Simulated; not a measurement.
# Spin valve Cu(111) / 2 Ni(111) / 4 Cu(111) / 2 Ni(111) / Cu(111) and its spacer series

Wanted: ballistic GMR of Cu(111) / 2 Ni(111) / 4 Cu(111) / 2 Ni(111) / Cu(111) and its neighbours in thickness.

Method: plane-wave DFT, PBE, PAW files, collinear spin; ballistic transport by layer matching (Landauer), zero bias; PAW set soft_1.

This is a report of a sequence of runs, with most program output left out.

## Step 1: The structure

The cell holds 18 atoms: 14 Cu and 4 Ni. Cell: a = 2.556 Å, b = 2.556 Å, c = 36.953 Å, α = 90.0°, β = 90.0°, γ = 120.0°. It derives from Cu and Ni. Regions: lead, 10 atoms (10 Cu); films, 8 atoms (4 Ni and 4 Cu). The structure is stacked along c, and the current runs across the ab planes.

## Step 2: Parallel, 4-layer spacer

Two magnetic films with parallel starting moments sit in the lead. A narrow smearing and a dense mesh are used since the coupling energy is a small difference of large numbers. Energies from -0.27 to 0.27 eV in steps of 0.036 eV cover the slope of the Fermi function at 300 K, so the program can form a conductance.

File input.yaml:

```yaml
crystal:
  lattice:
    - [2.5561627297, 0.0, 0.0]
    - [-1.2780813649, 2.2137018601, 0.0]
    - [0.0, 0.0, 36.953300851]
  atoms:
    - { symbol: Cu, position: [0.0, 0.0, 0.0282396712] }
    - { symbol: Cu, position: [0.3333333333, 0.6666666667, 0.0847190135] }
    - { symbol: Cu, position: [0.6666666667, 0.3333333333, 0.1411983558] }
    - { symbol: Cu, position: [0.0, 0.0, 0.1976776982] }
    - { symbol: Ni, position: [0.3333333333, 0.6666666667, 0.2520785202], spin: 1.0 }
    - { symbol: Ni, position: [0.6666666667, 0.3333333333, 0.3044008221], spin: 1.0 }
    - { symbol: Cu, position: [0.0, 0.0, 0.3588016442] }
    - { symbol: Cu, position: [0.3333333333, 0.6666666667, 0.4152809865] }
    - { symbol: Cu, position: [0.6666666667, 0.3333333333, 0.4717603288] }
    - { symbol: Cu, position: [0.0, 0.0, 0.5282396712] }
    - { symbol: Ni, position: [0.3333333333, 0.6666666667, 0.5826404933], spin: 1.0 }
    - { symbol: Ni, position: [0.6666666667, 0.3333333333, 0.6349627951], spin: 1.0 }
    - { symbol: Cu, position: [0.0, 0.0, 0.6893636172] }
    - { symbol: Cu, position: [0.3333333333, 0.6666666667, 0.7458429595] }
    - { symbol: Cu, position: [0.6666666667, 0.3333333333, 0.8023223018] }
    - { symbol: Cu, position: [0.0, 0.0, 0.8588016442] }
    - { symbol: Cu, position: [0.3333333333, 0.6666666667, 0.9152809865] }
    - { symbol: Cu, position: [0.6666666667, 0.3333333333, 0.9717603288] }
magnetization:
  spin_polarized: true
kpoints:
  mp_grid: { grid: [19, 19, 1] }
hamiltonian:
  xc: pbe
  pseudopotentials: { kind: paw, paw: { folder: soft_1 } }
scf:
  occupations: { method: fermi_dirac, width: 0.05 }
output:
  transmission:
    leads: [[0, 1]]
    kmesh: [28, 28]
    e_range: [-0.27, 0.27]
    de: 0.036
  write_potential: true
  write_density: true
  volumetric_format: npy
```

The run is started by

```console
> dft run input.yaml --threads 8 --pin off --max-ram 15360MiB --backend cpu --events-out ev --progress --plain --runs-dir out
```

Elapsed: 2.5 min, on 8 threads of Intel Xeon at 2.70GHz, shared host; peak memory 3.6 GiB; 16 min of CPU time.

This step gave:

| Item | Value |
| --- | --- |
| free energy | -116111.3094 eV |
| energy at zero smearing | -116111.2561 eV |
| Fermi energy | 16.63 eV |
| magnetization | 1.713 μB |
| absolute magnetization | 2.152 μB |
| cell area | 5.659 Å² |
| step of the lead's potential | 6.6 meV |
| ballistic conductance of the lead | 1.08e15 S/m² |
| estimated errors of the lead's conductance | 0, 3.5, 0.3 % (band edges, k-mesh, distance from neutral) |
| lead conductance per cell | 0.7886 G₀ |
| conductance of the junction | 6.83e14 S/m² |
| junction conductance per cell | 0.4986 G₀ |
| estimated errors of the junction's conductance | 0.2, 0, 4.8, 4.8, 0.4 % (energy step, band edges, k-mesh, leads' steps, distance from neutral) |
| area resistance that the stack adds (contact term taken off, spin by spin) | 0.4181 fΩ m² |

Per spin. Table of transmission, zone mean by energy, zero at the Fermi level:

```
energy (eV)   T up  T down
     -0.270  0.549   0.547
     -0.234  0.563   0.555
     -0.198  0.574   0.565
     -0.162  0.581   0.541
     -0.126  0.597   0.496
     -0.090  0.586   0.452
     -0.054  0.593   0.381
     -0.018  0.610   0.356
      0.018  0.626   0.379
      0.054  0.617   0.403
      0.090  0.605   0.456
      0.126  0.597   0.487
      0.162  0.596   0.439
      0.198  0.598   0.451
      0.234  0.604   0.497
      0.270  0.618   0.547
```

Per spin. Table of open channels, zone mean, lead up = lead down by energy, zero at the Fermi level:

```
energy (eV)  open channels, zone mean, lead up = lead down
     -0.270                                          0.784
     -0.234                                          0.784
     -0.198                                          0.784
     -0.162                                          0.784
     -0.126                                          0.800
     -0.090                                          0.800
     -0.054                                          0.800
     -0.018                                          0.784
      0.018                                          0.784
      0.054                                          0.784
      0.090                                          0.800
      0.126                                          0.800
      0.162                                          0.800
      0.198                                          0.807
      0.234                                          0.838
      0.270                                          0.838
```

Transmission over k1 and k2. At -0.0180 eV from the Fermi level (the log's summary may quote the solved energy on the other side of it), spin up.

Ten even steps from '_' (0.00) to '@' (1.00), each cell a mean:
```
%%@@@@@@@@@@%%++++##%%@@@@@@%%@@**____________________++
::@@####@@@@++======++@@@@%%%%%%**______________________
__@@%%@@@@@@@@@@@@@@@@@@@@@@@@%%@@**____________________
__@@%%@@@@@@@@@@@@@@@@@@@@@@@@@@@@@@##__________________
__@@..@@@@@@@@@@@@@@@@@@@@@@@@@@@@@@==**::______________
__##__@@@@@@@@@@@@@@@@@@@@@@@@@@@@@@@@++----____________
__@@__@@@@@@@@@@@@@@@@@@@@@@@@@@@@@@@@@@##::**__________
__@@--@@@@@@@@@@@@@@**--::--**@@@@@@@@@@@@@@==%%..______
::@@@@@@@@@@@@@@@@@@--________::##@@@@@@@@@@@@@@@@==..::
##@@%%@@@@@@@@@@@@@@--__________..**@@@@@@@@@@@@@@%%##%%
%%@@##@@@@@@@@@@@@@@**____________..##@@@@@@@@@@@@%%##@@
%%@@%%##@@@@@@@@@@@@@@++____________--@@@@@@@@@@@@@@##@@
::==::++@@@@@@@@@@@@@@@@++..________--@@@@@@@@@@@@@@@@@@
________--@@++@@@@@@@@@@@@##==::..::**@@@@@@@@@@@@@@++@@
__________..##::@@@@@@@@@@@@@@@@%%%%@@@@@@@@@@@@@@@@__@@
______________++::##@@@@@@@@@@@@@@@@@@@@@@@@@@@@@@@@__##
________________--==**@@@@@@@@@@@@@@@@@@@@@@@@@@@@@@..%%
__________________::##@@@@@@@@@@@@@@@@@@@@@@@@@@@@@@##@@
______________________##@@@@@@@@@@@@@@@@@@@@@@@@@@@@@@@@
::______________________####%%%%@@@@##******##@@@@%%**@@
##==____________________++@@%%%%@@@@**++====**@@@@%%%%@@
%%@@--__________________++@@%%@@++::::::....::::::::++@@
```
Columns: k1 (b1) from -0.5 to 0.464; rows upwards: k2 (b2) from -0.5 to 0.464.

Open channels over k1 and k2. At -0.0180 eV from the Fermi level (the log's summary may quote the solved energy on the other side of it), spin up.

Ten even steps from '_' (0.00) to '@' (1.00), each cell a mean:
```
@@@@@@@@@@@@@@@@@@@@@@@@@@@@@@@@@@@@________________##@@
@@@@@@@@@@@@@@@@@@@@@@@@@@@@@@@@@@@@__________________++
@@@@@@@@@@@@@@@@@@@@@@@@@@@@@@@@@@@@**__________________
@@@@@@@@@@@@@@@@@@@@@@@@@@@@@@@@@@@@@@%%________________
@@@@@@@@@@@@@@@@@@@@@@@@@@@@@@@@@@@@@@@@@@::____________
@@@@@@@@@@@@@@@@@@@@@@@@@@@@@@@@@@@@@@@@@@@@++__________
@@@@@@@@@@@@@@@@@@@@@@@@@@@@@@@@@@@@@@@@@@@@@@##________
@@@@@@@@@@@@@@@@@@@@@@@@%%%%@@@@@@@@@@@@@@@@@@@@@@......
@@@@@@@@@@@@@@@@@@@@@@**____****@@@@@@@@@@@@@@@@@@@@@@@@
@@@@@@@@@@@@@@@@@@@@@@__________==@@@@@@@@@@@@@@@@@@@@@@
@@@@@@@@@@@@@@@@@@@@@@##__________@@@@@@@@@@@@@@@@@@@@@@
@@@@@@@@@@@@@@@@@@@@@@@@::__________@@@@@@@@@@@@@@@@@@@@
@@@@@@@@@@@@@@@@@@@@@@@@@@====____==@@@@@@@@@@@@@@@@@@@@
@@------@@@@@@@@@@@@@@@@@@@@@@****@@@@@@@@@@@@@@@@@@@@@@
@@______..@@@@@@@@@@@@@@@@@@@@@@@@@@@@@@@@@@@@@@@@@@@@@@
@@__________##@@@@@@@@@@@@@@@@@@@@@@@@@@@@@@@@@@@@@@@@@@
@@____________++@@@@@@@@@@@@@@@@@@@@@@@@@@@@@@@@@@@@@@@@
@@______________::@@@@@@@@@@@@@@@@@@@@@@@@@@@@@@@@@@@@@@
@@__________________%%@@@@@@@@@@@@@@@@@@@@@@@@@@@@@@@@@@
@@--__________________@@@@@@@@@@@@@@@@@@@@@@@@@@@@@@@@@@
@@@@++________________@@@@@@@@@@@@@@@@@@@@@@@@@@@@@@@@@@
@@@@@@################@@@@@@@@@@@@@@@@@@@@@@@@@@@@@@@@@@
```
Columns: k1 (b1) from -0.5 to 0.464; rows upwards: k2 (b2) from -0.5 to 0.464.

The lead's potential steps by 6.6 meV from period to period, small in itself. The program estimates the junction's conductance to 4.8 % from the k-mesh, 0.4 % from the leads' distance from neutral and 4.8 % from their steps.

By hand: 1/G − 1/G_lead = 1/0.6827 − 1/1.080 = 0.539 fΩ m² with G in 10¹⁵ S/m²; the program, which takes the two spins apart, gives 0.418.

## Step 3: Antiparallel, 4-layer spacer, alignment antiparallel

The second film's moments are reversed.

input.yaml: that of step 2 with these lines changed.

```diff
@@ -16,4 +16,4 @@
     - { symbol: Cu, position: [0.0, 0.0, 0.5282396712] }
-    - { symbol: Ni, position: [0.3333333333, 0.6666666667, 0.5826404933], spin: 1.0 }
-    - { symbol: Ni, position: [0.6666666667, 0.3333333333, 0.6349627951], spin: 1.0 }
+    - { symbol: Ni, position: [0.3333333333, 0.6666666667, 0.5826404933], spin: -1.0 }
+    - { symbol: Ni, position: [0.6666666667, 0.3333333333, 0.6349627951], spin: -1.0 }
     - { symbol: Cu, position: [0.0, 0.0, 0.6893636172] }
@@ -42 +42,2 @@
   volumetric_format: npy
+  elf: true
```

Run time: 3.7 min. Hardware: 8 threads; peak memory 3.8 GiB.

This step gave:

```yaml
free_energy: -116111.3108 eV
energy_at_zero_smearing: -116111.2583 eV
fermi_energy: 16.62 eV
absolute_magnetization: 2.165 μB
step_of_the_lead_s_potential: 6.4 meV
estimated_errors_of_the_lead_s_conductance: 0, 3.5, 0.2 % (band edges, k-mesh, distance from neutral)
lead_conductance_per_cell: 0.7888 G₀
conductance_of_the_junction: 5.76e14 S/m²
junction_conductance_per_cell: 0.4206 G₀
estimated_errors_of_the_junction_s_conductance: 1.1, 0, 4.1, 6.1, 1.3 % (energy step, band edges, k-mesh, leads' steps, distance from neutral)
area_resistance_that_the_stack_adds_contact_term_taken_off_spin_by_spin: 0.8104 fΩ m²
```

Per spin. The transmission, zone mean, T up = T down by energy, zero at the Fermi level:

```
energy (eV)  transmission, zone mean, T up = T down
     -0.270                                   0.470
     -0.234                                   0.489
     -0.198                                   0.490
     -0.162                                   0.475
     -0.126                                   0.454
     -0.090                                   0.430
     -0.054                                   0.405
     -0.018                                   0.391
      0.018                                   0.431
      0.054                                   0.456
      0.090                                   0.468
      0.126                                   0.476
      0.162                                   0.491
      0.198                                   0.509
      0.234                                   0.530
      0.270                                   0.551
```

Transmission over k1 and k2. At -0.0180 eV from the Fermi level (the log's summary may quote the solved energy on the other side of it), spin up.

Ten even steps from '_' (0.000) to '@' (0.996), each cell a mean:
```
==##****==--::....::--==****##++..______________________
++**##%%%%%%++::__..==####%%%%##==--____________________
**==##@@@@@@**==------++##@@@@@@##++--__________________
::::##%%@@@@@@++++++++++++@@@@@@%%##--..________________
__..==++**%%@@%%====++==--##@@@@**++==::..______________
__....::==++**####--------==@@##==++--..__..____________
........==++====++##::....::@@==--++++--__::....________
++::++--==**++==::::##______##..::==++++==--++--++..____
**==####++++==----..______________::--==++++**##++##..__
==**##@@%%##**==--..________________::--++##%%@@%%##++::
**####@@@@@@@@%%%%####______________##%%%%@@@@@@@@@@****
==--**##@@@@%%##++--::________________..--++##%%@@@@##**
++__::****%%**++====--::______________..----==++**####++
**____::++==++--==++==--::..++______++..--==++++====**::
::________..::::..==++++----@@......::##==--++**==..::..
______________..__..==++==**@@==::------%%##++++==..__..
________________..::==++**@@@@##--======++@@@@##++====..
..________________::--##%%@@@@@@++++++++++**@@@@%%####::
++__________________====##@@@@@@**++==----==**@@@@@@##==
**____________________++++##%%@@%%**==..__--**%%%%@@##**
==______________________..++####**++--::....--==++##****
**--::**==..______..==**::==##++==##++::......::++##==++
```
Columns: k1 (b1) from -0.5 to 0.464; rows upwards: k2 (b2) from -0.5 to 0.464.

Transmission over k1 and k2. At -0.0180 eV from the Fermi level (the log's summary may quote the solved energy on the other side of it), spin down.

Ten even steps from '_' (0.000) to '@' (0.996), each cell a mean:
```
==##****==--::....::--==****##++..______________________
++**##%%%%%%++::__..==####%%%%##==--____________________
**==##@@@@@@**==------++##@@@@@@##++--__________________
::::##%%@@@@@@++++++++++++@@@@@@%%##--..________________
__..==++**%%@@%%====++==--##@@@@**++==::..______________
__....::==++**####--------==@@##==++--..__..____________
........==++====++##::....::@@==--++++--__::....________
++::++--==**++==::::##______##..::==++++==--++--++..____
**==####++++==----..______________::--==++++**##++##..__
==**##@@%%##**==--..________________::--++##%%@@%%##++::
**####@@@@@@@@%%%%####______________##%%%%@@@@@@@@@@****
==--**##@@@@%%##++--::________________..--++##%%@@@@##**
++__::****%%**++====--::______________..----==++**####++
**____::++==++--==++==--::..++______++..--==++++====**::
::________..::::..==++++----@@......::##==--++**==..::..
______________..__..==++==**@@==::------%%##++++==..__..
________________..::==++**@@@@##--======++@@@@##++====..
..________________::--##%%@@@@@@++++++++++**@@@@%%####::
++__________________====##@@@@@@**++==----==**@@@@@@##==
**____________________++++##%%@@%%**==..__--**%%%%@@##**
==______________________..++####**++--::....--==++##****
**--::**==..______..==**::==##++==##++::......::++##==++
```
Columns: k1 (b1) from -0.5 to 0.464; rows upwards: k2 (b2) from -0.5 to 0.464.

Spin density in the ca plane at fractional y = 0.333, with atoms of Cu and Ni within 0.2 Å of it.

Ten even steps from '0' (-1.4 e/Å³) to '9' (0.0 e/Å³), each cell a mean:
```
99999999999999999999999999999989999999999999
99999999999999999999999999999846999999999999
99999999999999999999999999999703999999999999
99999999999999999999999999999867999999999999
99999999999999999999999999999999999999999999
99999999999999999999999999999999999999999999
99999999999999999999999999999999999999999999
99999999999999999999999999999999999999999999
```
Columns run along c (16.0 Å, from fractional 0.34 to 0.77 of the cell), rows up along a (2.6 Å). Atoms in or near the plane, at fractional coordinates: Cu at (0.47, 0.67), Ni at (0.63, 0.67).

Electrostatic potential energy in the ca plane at fractional y = 0.333, with atoms of Cu and Ni within 0.2 Å of it. With pseudopotentials it is smooth inside the atoms' cores, unlike the true potential.

Ten even steps from '0' (-22 eV) to '9' (19 eV), each cell a mean:
```
98889998889851038988899988897444589888999889
99999999999810006999999999996487389999999999
99999999999710005999999999995699379999999999
99999999999820006999999999996476489999999999
98789998789962248987799987898544699878998778
96458985468998889974479854689878998546897447
85347985358999999963379854589999997435897436
96458986568987789975579865689867898546998557
```
Columns run along c (16.0 Å, from fractional 0.34 to 0.77 of the cell; values clipped at the 3rd and 97th percentile), rows up along a (2.6 Å). Atoms in or near the plane, at fractional coordinates: Cu at (0.47, 0.67), Ni at (0.63, 0.67).

Valence density in the ca plane at fractional y = 0.333, with atoms of Cu and Ni within 0.2 Å of it. It is the smooth field of the valence electrons, not physical close to the nuclei.

Ten steps, logarithmic in the rise over the least value, from '0' (0 e/Å³) to '9' (51 e/Å³), each cell a mean:
```
00000000000024420000000000001344100000000000
00000000000048851000000000001587300000000000
00000000000149961000000000002698410000000000
00000000000037741000000000001576300000000000
00100000100013320000000001000233100010000110
01210001210000000012210012100000000121001221
01220002210000000012210022100000000221001221
01210001110001100011100011100011000121000110
```
Columns run along c (16.0 Å, from fractional 0.34 to 0.77 of the cell), rows up along a (2.6 Å). Atoms in or near the plane, at fractional coordinates: Cu at (0.47, 0.67), Ni at (0.63, 0.67).

The conductance of the junction is 5.8e14 S/m², 16 % under the 6.8e14 S/m² of the last finished run.

## Step 4: Magnetoresistance, 4-layer spacer

This step: plane-wave DFT, PBE, PAW files, collinear spin; ballistic transport by layer matching (Landauer), zero bias; (parallel - antiparallel) / antiparallel conductance; PAW set soft_1.

This step gave:

- parallel: 6.83e14
- antiparallel: 5.76e14
- magnetoresistance: 18.53 %

Parallel films pass 0.683 and antiparallel ones 0.576×10¹⁵ S/m², a magnetoresistance of 19 %: one spin passes both films easily only when they are parallel.

## Step 5: Coupling energy, 4-layer spacer

This step: plane-wave DFT, PBE, PAW files, collinear spin; ballistic transport by layer matching (Landauer), zero bias; (E parallel - E antiparallel) / 2A, printed in mJ/m^2; PAW set soft_1.

This step gave:

```
E parallel less E antiparallel : 0.002214 eV
coupling of the two films      : 3.135 mJ/m²
```

The antiparallel state lies lower, by 2.2 meV per cell.

[end of part 1 of 2]

[Logs are printed without paths, hosts, clocks, repeated set-up lines and the standing remarks that a program may print on its own settings, such as how far it seeks lower states.]

[Hosts, paths, dates, database ids (printed as entryN), source tags and the programs' standing remarks are cut or masked in the printed files.]
